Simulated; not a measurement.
```json
{"subject": "SrLiBr3 (built on the sites of a database entry of BaLiF3): relaxing the cell for a phonon run", "lattice_ang": [[4.9372, 0.0, 0.0], [0.0, 4.9372, 0.0], [0.0, 0.0, 4.9372]], "atoms": [["Sr", 0.0, 0.0, 0.0], ["Li", 0.5, 0.5, 0.5], ["Br", 0.0, 0.5, 0.5], ["Br", 0.5, 0.5, 0.0], ["Br", 0.5, 0.0, 0.5]], "method": "DFT LDA, scalar-relativistic, plane waves, norm-conserving pseudopotentials", "program": "unnamed code", "settings_of_one_run": "cutoff 1006.82 eV, 4×4×4 k-mesh, fixed occupations", "cost": "4 runs, 12 s in all on 8 threads of Intel Xeon Platinum 8488C (Sapphire Rapids), shared host (the runs of this entry)", "notes": "The structure was built from a prototype and need not be the compound’s stable phase. The starting cell was built on a prototype and not taken from a measurement, so the phase need not exist.", "results": {"space_group_after_relaxation_within_0p01_a": "Pm-3m", "lattice_constant_a": "4.937 Å", "lattice_constant_b": "4.937 Å", "lattice_constant_c": "4.937 Å", "volume_per_atom": "24.1 Å³", "gap_on_the_k_mesh": "2.68 eV"}}
```

[Logs are printed without paths, hosts, clocks, repeated set-up lines and the standing remarks that a program may print on its own settings, such as how far it seeks lower states.]

[Hosts, paths, dates, database ids (printed as entryN), source tags and the programs' standing remarks are cut or masked in the printed files.]
